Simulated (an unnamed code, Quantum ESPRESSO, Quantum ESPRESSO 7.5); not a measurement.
# Pt(111) with one reversed stacking step (an intrinsic fault): ballistic transmission

Aim: the zero-bias transmission with pwcond for this junction: Pt(111) with one reversed stacking step (an intrinsic fault).

Method: plane-wave DFT, PBE, GBRV ultrasoft pseudopotentials (cross-check by the unnamed code with PAW datasets), in Quantum ESPRESSO 7.5.

## Step 1: The structure

The cell holds 20 atoms: 20 Pt. Its edges and angles: a = 2.807 Å, b = 2.807 Å, c = 45.842 Å, α = 90.0°, β = 90.0°, γ = 60.0°. It derives from Pt. Regions: left lead, 9 atoms (9 Pt); channel, 2 atoms (2 Pt); right lead, 9 atoms (9 Pt). The structure is stacked along c, and the current runs across the ab planes.

## Step 2: SCF with pw.x

One periodic cell holds a stretch of lead, the junction and more lead; the atoms stay as built.

scf.in reads:

```
&control
  prefix = 'scf'
  outdir = './out'
  pseudo_dir = './pseudo'
  calculation = 'scf'
  tprnfor = .true.
/
&system
  ibrav = 0
  nat = 20
  ntyp = 1
  ecutwfc = 40
  ecutrho = 200
  occupations = 'smearing'
  smearing = 'mv'
  degauss = 0.01
/
&electrons
  conv_thr = 1e-07
  mixing_beta = 0.25
  electron_maxstep = 120
  mixing_mode = 'local-TF'
/
ATOMIC_SPECIES
  Pt  195.0840  pt_pbe_v1.4.uspp.F.UPF
CELL_PARAMETERS angstrom
  2.80721392131059 0.00000000000000 0.00000000000000
  1.40360696065530 2.43111856971230 0.00000000000000
  0.00000000000000 0.00000000000000 45.84161137365628
ATOMIC_POSITIONS crystal
  Pt  0.000000000000 0.000000000000 0.000000000000
  Pt  0.333333333000 0.333333333000 0.050000000000
  Pt  0.666666667000 0.666666667000 0.100000000000
  Pt  0.000000000000 0.000000000000 0.150000000000
  Pt  0.333333333000 0.333333333000 0.200000000000
  Pt  0.666666667000 0.666666667000 0.250000000000
  Pt  0.000000000000 0.000000000000 0.300000000000
  Pt  0.333333333000 0.333333333000 0.350000000000
  Pt  0.666666667000 0.666666667000 0.400000000000
  Pt  0.333333333000 0.333333333000 0.450000000000
  Pt  0.666666667000 0.666666667000 0.500000000000
  Pt  0.000000000000 0.000000000000 0.550000000000
  Pt  0.333333333000 0.333333333000 0.600000000000
  Pt  0.666666667000 0.666666667000 0.650000000000
  Pt  0.000000000000 0.000000000000 0.700000000000
  Pt  0.333333333000 0.333333333000 0.750000000000
  Pt  0.666666667000 0.666666667000 0.800000000000
  Pt  0.000000000000 0.000000000000 0.850000000000
  Pt  0.333333333000 0.333333333000 0.900000000000
  Pt  0.666666667000 0.666666667000 0.950000000000
K_POINTS automatic
  10 10 1 0 0 0
```

On the command line:

```sh
OMP_NUM_THREADS=1 mpirun -n 4 pw.x -nk 4 -in scf.in > scf.out
```

What it wrote:

```text
Program PWSCF v.7.5 starts
[citation notice left out]

     Parallel version (MPI & OpenMP), running on       4 processor cores
     Number of MPI processes:                 4
     Threads/MPI process:                     1

     MPI processes distributed on     1 nodes
[...]
Current dimensions of program PWSCF are:
     Max number of different atomic species (ntypx) = 10
     Max number of k-points (npk) =  40000
     Max angular momentum in pseudopotentials (lmaxx) =  4
     Message from routine setup:
     using ibrav=0 with symmetry is DISCOURAGED, use correct ibrav instead

     K-points division:     npool     =       4
     Subspace diagonalization in iterative solution of the eigenvalue problem:
     a serial algorithm will be used

     G-vector sticks info
     --------------------
     sticks:   dense  smooth     PW     G-vecs:    dense   smooth      PW
     Sum         379     313     97               100535    72445   13025

     Using Slab Decomposition

     bravais-lattice index     =            0
     lattice parameter (alat)  =       5.3049  a.u.
     unit-cell volume          =    2111.2425 (a.u.)^3
     number of atoms/cell      =           20
     number of atomic types    =            1
     number of electrons       =       320.00
     number of Kohn-Sham states=          192
     kinetic-energy cutoff     =      40.0000  Ry
     charge density cutoff     =     200.0000  Ry
     scf convergence threshold =      1.0E-07
     mixing beta               =       0.2500
     number of iterations used =            8  local-TF  mixing
     Exchange-correlation=  SLA  PW   PBX  PBC
                           (   1   4   3   4   0   0   0)

     celldm(1)=   5.304865  celldm(2)=   0.000000  celldm(3)=   0.000000
     celldm(4)=   0.000000  celldm(5)=   0.000000  celldm(6)=   0.000000

     crystal axes: (cart. coord. in units of alat)
               a(1) = (   1.000000   0.000000   0.000000 )
               a(2) = (   0.500000   0.866025   0.000000 )
               a(3) = (   0.000000   0.000000  16.329932 )

     reciprocal axes: (cart. coord. in units 2 pi/alat)
               b(1) = (  1.000000 -0.577350  0.000000 )
               b(2) = (  0.000000  1.154701  0.000000 )
               b(3) = (  0.000000  0.000000  0.061237 )

     PseudoPot. # 1 for Pt read from file:
     ./pseudo/pt_pbe_v1.4.uspp.F.UPF
     Pseudo is Ultrasoft + core correction, Zval = 16.0
     Generated by new atomic code, or converted to UPF format
     Using radial grid of  985 points,  6 beta functions with:
                l(1) =   0
                l(2) =   0
                l(3) =   1
                l(4) =   1
                l(5) =   2
                l(6) =   2
     Q(r) pseudized with  8 coefficients,  rinner =    1.300   1.300   1.300
                                                       1.300   1.300

     atomic species   valence    mass     pseudopotential
     Pt               16.00   195.08400     Pt( 1.00)

      6 Sym. Ops. (no inversion) found

   Cartesian axes

     site n.     atom                  positions (alat units)
         1        Pt     tau(   1) = (   0.0000000   0.0000000   0.0000000  )
         2        Pt     tau(   2) = (   0.5000000   0.2886751   0.8164966  )
         3        Pt     tau(   3) = (   1.0000000   0.5773503   1.6329932  )
         4        Pt     tau(   4) = (   0.0000000   0.0000000   2.4494897  )
         5        Pt     tau(   5) = (   0.5000000   0.2886751   3.2659863  )
         6        Pt     tau(   6) = (   1.0000000   0.5773503   4.0824829  )
         7        Pt     tau(   7) = (   0.0000000   0.0000000   4.8989795  )
         8        Pt     tau(   8) = (   0.5000000   0.2886751   5.7154761  )
         9        Pt     tau(   9) = (   1.0000000   0.5773503   6.5319726  )
        10        Pt     tau(  10) = (   0.5000000   0.2886751   7.3484692  )
        11        Pt     tau(  11) = (   1.0000000   0.5773503   8.1649658  )
        12        Pt     tau(  12) = (   0.0000000   0.0000000   8.9814624  )
        13        Pt     tau(  13) = (   0.5000000   0.2886751   9.7979590  )
        14        Pt     tau(  14) = (   1.0000000   0.5773503  10.6144556  )
        15        Pt     tau(  15) = (   0.0000000   0.0000000  11.4309521  )
        16        Pt     tau(  16) = (   0.5000000   0.2886751  12.2474487  )
        17        Pt     tau(  17) = (   1.0000000   0.5773503  13.0639453  )
        18        Pt     tau(  18) = (   0.0000000   0.0000000  13.8804419  )
        19        Pt     tau(  19) = (   0.5000000   0.2886751  14.6969385  )
        20        Pt     tau(  20) = (   1.0000000   0.5773503  15.5134350  )

     number of k points=    14  Marzari-Vanderbilt smearing, width (Ry)=  0.0100
                       cart. coord. in units 2pi/alat
        k(    1) = (   0.0000000   0.0000000   0.0000000), wk =   0.0200000
        k(    2) = (   0.0000000   0.1154701   0.0000000), wk =   0.1200000
        k(    3) = (   0.0000000   0.2309401   0.0000000), wk =   0.1200000
        k(    4) = (   0.0000000   0.3464102   0.0000000), wk =   0.1200000
        k(    5) = (   0.0000000   0.4618802   0.0000000), wk =   0.1200000
        k(    6) = (   0.0000000  -0.5773503   0.0000000), wk =   0.0600000
        k(    7) = (   0.1000000   0.1732051   0.0000000), wk =   0.1200000
        k(    8) = (   0.1000000   0.2886751   0.0000000), wk =   0.2400000
        k(    9) = (   0.1000000   0.4041452   0.0000000), wk =   0.2400000
        k(   10) = (   0.1000000  -0.6350853   0.0000000), wk =   0.2400000
[...]
k(   14) = (   0.3000000  -0.6350853   0.0000000), wk =   0.1200000

     Dense  grid:   100535 G-vectors     FFT dimensions: (  24,  24, 400)

     Smooth grid:    72445 G-vectors     FFT dimensions: (  24,  24, 360)

     Estimated max dynamical RAM per process >     406.54 MB

     Estimated total dynamical RAM >       1.52 GB

     Initial potential from superposition of free atoms

     starting charge     309.9998, renormalised to     320.0000

     negative rho (up, down):  3.739E+00 0.000E+00
     Starting wfcs are  240 randomized atomic wfcs

     total cpu time spent up to now is        8.7 secs

     per-process dynamical memory:   243.5 Mb

     Self-consistent Calculation

     iteration #  1     ecut=    40.00 Ry     beta= 0.25
     Davidson diagonalization with overlap
     ethr =  1.00E-02,  avg # of iterations =  2.6

     negative rho (up, down):  3.579E+00 0.000E+00

     total cpu time spent up to now is       31.5 secs

     total energy              =   -4216.73868652 Ry
[...]
-31.2277 -31.2199 -31.2141 -31.2139 -31.2089 -31.2017 -31.1986 -31.1882
   -31.1725 -31.1609 -31.1345 -31.1301 -31.1109 -31.1058 -31.1052 -31.1025
   -31.0992 -31.0940 -31.0924 -31.0907 -31.0892 -31.0835 -31.0803 -31.0770
   -31.0711 -31.0676 -31.0629 -31.0580 -31.0549 -31.0544 -31.0459 -31.0454
   -31.0419 -31.0342 -31.0316 -31.0302 -31.0270 -31.0265 -31.0243 -31.0217
   -31.0172 -31.0166 -31.0138 -31.0022  14.0882  14.1432  14.1598  14.2991
    14.3577  14.4998  14.6905  14.7052  14.8946  15.0740  15.1321  15.2405
    15.3724  15.4852  15.5849  15.6329  15.7488  15.8594  15.9178  15.9224
    15.9870  16.0510  16.0976  16.1443  16.2081  16.3376  16.4721  16.6329
    16.7210  16.7789  16.9541  17.0243  17.1823  17.3070  17.3666  17.4682
    17.5316  17.5614  17.6697  17.7619  17.7652  17.8212  17.9113  17.9680
    18.0076  18.1275  18.1317  18.1581  18.1778  18.1826  18.1850  18.1909
    18.2218  18.2642  18.2779  18.3697  18.4024  18.4540  18.4940  18.6053
    18.6318  18.7471  18.7662  18.8282  18.8975  18.9740  19.0278  19.0855
    19.1253  19.1919  19.4317  19.5528  19.6121  19.7670  19.9175  19.9608
    19.9705  19.9818  20.0163  20.0642  20.0668  20.1409  20.1663  20.1708
    20.1811  20.1812  20.2112  20.2315  20.2690  20.2885  20.3560  20.3893
    20.4224  20.5093  20.6167  20.6328  20.7267  20.7964  20.8068  20.8401
    20.8921  20.9042  20.9704  21.0852  21.3172  21.3683  21.5624  21.5759
    21.6058  21.6866  21.8218  22.3487  23.0836  23.1649  23.9507  24.5208
    24.7096  25.5368  26.0843  26.5515  27.7845  27.9098  29.4136  29.5196
    30.7487  30.9006  31.0012  31.1918  31.3337  31.6129  31.6688  31.8668

          k = 0.0000 0.4619 0.0000 (  9010 PWs)   bands (ev):

   -31.3623 -31.3605 -31.3552 -31.3498 -31.3490 -31.3454 -31.3430 -31.3392
   -31.3335 -31.3294 -31.3286 -31.3200 -31.3155 -31.3118 -31.3079 -31.3026
   -31.2998 -31.2913 -31.2863 -31.2776 -31.2119 -31.2069 -31.1876 -31.1830
   -31.1600 -31.1486 -31.1390 -31.1290 -31.1281 -31.1255 -31.1243 -31.1216
   -31.1167 -31.1156 -31.1120 -31.1108 -31.1077 -31.1058 -31.1002 -31.1000
   -31.0925 -31.0863 -31.0846 -31.0782 -31.0749 -31.0719 -31.0644 -31.0643
   -31.0585 -31.0518 -31.0493 -31.0474 -31.0435 -31.0431 -31.0399 -31.0374
   -31.0330 -31.0327 -31.0317 -31.0251  14.5238  14.5609  14.6450  14.7184
    14.8393  14.9456  14.9670  14.9821  15.0305  15.0693  15.1334  15.1988
    15.2444  15.2782  15.3162  15.3209  15.4086  15.4417  15.4665  15.5344
    15.5874  15.6496  15.6998  15.7692  15.8131  15.9001  16.1003  16.2350
    16.4419  16.5538  16.7229  16.9651  17.0987  17.2318  17.5048  17.6444
    17.7413  17.8246  17.8465  17.9012  17.9176  17.9481  17.9597  17.9881
    18.0621  18.1459  18.1562  18.1931  18.2870  18.3310  18.4195  18.4281
    18.5163  18.6224  18.7784  18.8243  18.8528  18.9123  19.0485  19.2391
    19.3160  19.3363  19.4699  19.5340  19.6590  19.7532  19.8748  19.9394
    20.0320  20.1335  20.4571  20.4785  20.5480  20.8148  20.8875  20.9999
    21.0338  21.0421  21.0791  21.0894  21.0965  21.1315  21.1356  21.1873
    21.1944  21.1987  21.2170  21.2528  21.2837  21.3022  21.3167  21.3308
    21.3592  21.3689  21.3826  21.4052  21.4086  21.4170  21.4255  21.4679
    21.5150  21.5753  21.6076  21.6537  21.7201  21.7336  21.7428  21.7813
    21.7838  22.0365  22.3446  23.0358  23.7132  24.0986  25.1181  25.1545
    26.0070  26.5256  26.7350  27.3635  27.6126  27.6384  27.6523  27.7924
    27.8338  28.1269  28.2076  28.5766  29.0122  29.1075  29.6869  29.9805

          k = 0.0000-0.5774 0.0000 (  9020 PWs)   bands (ev):

   -31.3906 -31.3889 -31.3835 -31.3778 -31.3701 -31.3679 -31.3655 -31.3618
   -31.3593 -31.3579 -31.3480 -31.3454 -31.3429 -31.3416 -31.3317 -31.3288
   -31.3286 -31.3243 -31.3221 -31.3072 -31.1578 -31.1557 -31.1542 -31.1498
   -31.1493 -31.1473 -31.1413 -31.1379 -31.1374 -31.1365 -31.1360 -31.1346
   -31.1337 -31.1292 -31.1280 -31.1265 -31.1175 -31.1171 -31.1072 -31.1048
   -31.1037 -31.1009 -31.0899 -31.0894 -31.0798 -31.0753 -31.0751 -31.0747
   -31.0625 -31.0608 -31.0577 -31.0515 -31.0511 -31.0505 -31.0455 -31.0437
   -31.0401 -31.0392 -31.0390 -31.0353  14.5479  14.5853  14.6632  14.7462
    14.8021  14.8144  14.8887  14.9165  14.9963  15.0129  15.1025  15.1210
    15.2284  15.2616  15.2620  15.2930  15.3121  15.3702  15.3742  15.4561
    15.4577  15.4983  15.5323  15.5445  15.6051  15.7847  15.9202  16.1961
    16.2455  16.5547  16.6669  16.9917  17.0966  17.3476  17.3685  17.5689
    17.6074  17.7364  17.7893  17.8420  17.8632  17.9279  17.9355  18.1167
    18.1304  18.1355  18.1405  18.3365  18.4273  18.4594  18.4600  18.4945
    18.5164  18.8976  18.8982  19.0000  19.0603  19.2198  19.2389  19.4252
    19.4253  19.8643  19.8910  20.0068  20.0074  20.0973  20.1456  20.5877
    20.5922  20.7961  20.7974  20.9923  21.0851  21.0985  21.1369  21.3952
    21.4131  21.4942  21.5170  21.5230  21.5232  21.5392  21.5407  21.5643
    21.5691  21.5987  21.6052  21.6394  21.6470  21.6843  21.6929  21.6929
    21.7123  21.7351  21.7361  21.7788  21.7979  21.8596  21.8818  21.8867
    21.9343  21.9819  22.5435  22.7787  23.0482  23.4224  23.4986  23.5131
    23.7466  23.8944  23.9982  24.0593  24.1744  24.2783  24.3247  24.3868
    24.4184  24.4722  24.4777  24.7316  27.0684  27.0994  27.1761  27.2469
    27.4244  27.5311  27.8482  27.9828  28.3604  28.4394  28.5894  29.1197

[...]
the Fermi energy is    21.4955 ev

!    total energy              =   -4213.87756274 Ry
     estimated scf accuracy    <       0.00000001 Ry
     smearing contrib. (-TS)   =       0.00132413 Ry
     internal energy E=F+TS    =   -4213.87888687 Ry

     The total energy is F=E-TS. E is the sum of the following terms:
     one-electron contribution =    -454.88281646 Ry
     hartree contribution      =     507.91449620 Ry
     xc contribution           =   -1137.91358521 Ry
     ewald contribution        =   -3128.99698140 Ry

     convergence has been achieved in  12 iterations

     negative rho (up, down):  3.503E+00 0.000E+00

     Forces acting on atoms (cartesian axes, Ry/au):

     atom    1 type  1   force =     0.00000000    0.00000000    0.00000624
     atom    2 type  1   force =     0.00000000    0.00000000    0.00003792
     atom    3 type  1   force =     0.00000000    0.00000000    0.00014851
     atom    4 type  1   force =     0.00000000    0.00000000   -0.00003781
     atom    5 type  1   force =     0.00000000    0.00000000   -0.00024251
     atom    6 type  1   force =     0.00000000    0.00000000    0.00046662
     atom    7 type  1   force =     0.00000000    0.00000000    0.00125771
     atom    8 type  1   force =     0.00000000    0.00000000   -0.00733124
     atom    9 type  1   force =     0.00000000    0.00000000   -0.00636698
     atom   10 type  1   force =     0.00000000    0.00000000    0.00636701
     atom   11 type  1   force =     0.00000000    0.00000000    0.00733165
     atom   12 type  1   force =     0.00000000    0.00000000   -0.00125742
     atom   13 type  1   force =     0.00000000    0.00000000   -0.00046669
     atom   14 type  1   force =     0.00000000    0.00000000    0.00024254
     atom   15 type  1   force =     0.00000000    0.00000000    0.00003775
     atom   16 type  1   force =     0.00000000    0.00000000   -0.00014873
     atom   17 type  1   force =     0.00000000    0.00000000   -0.00003818
     atom   18 type  1   force =     0.00000000    0.00000000   -0.00000630
     atom   19 type  1   force =     0.00000000    0.00000000    0.00023061
     atom   20 type  1   force =     0.00000000    0.00000000   -0.00023068

     Total force =     0.013873     Total SCF correction =     0.000326

[...]
=------------------------------------------------------------------------------=
   JOB DONE.
=------------------------------------------------------------------------------=
```

Run time: 4.6 min. Hardware: 4 MPI ranks of Arm Neoverse V2, shared host; peak memory 1.7 GiB; 18 min of CPU time.

Read from the output:

- free energy: -57332.7250 eV
- Fermi energy: 21.50 eV

The program's own clock; routines nest. Time by routine:

```
     routine  wall time (s)  calls
       PWSCF          276.4      1
   electrons            264      1
     c_bands          236.2     12
     cegterg          230.6     48
       h_psi          112.2    230
        fftw          70.23  54552
    vloc_psi          64.44    230
      calbec          35.82    294
    sum_band          24.63     12
  add_vuspsi          23.48    230
       s_psi          23.44    230
h_psi:calbec           23.3    230
     cdiaghg          11.81    226
    init_run           8.59      1
```

The run needed 12 iterations to bring the estimated error under 1e-07 Ry; the largest force on any atom, held or free, is 0.19 eV/Å.

[end of part 1 of 3]

[Logs are printed without paths, hosts, clocks, repeated set-up lines and the standing remarks that a program may print on its own settings, such as how far it seeks lower states.]

[Hosts, paths, dates, database ids (printed as entryN), source tags and the programs' standing remarks are cut or masked in the printed files.]

[Maps of the electrostatic potential energy from the unnamed code leave out the sawtooth potential of an applied field or a dipole correction, so their vacuum need not be flat; planar profiles and work functions include it.]
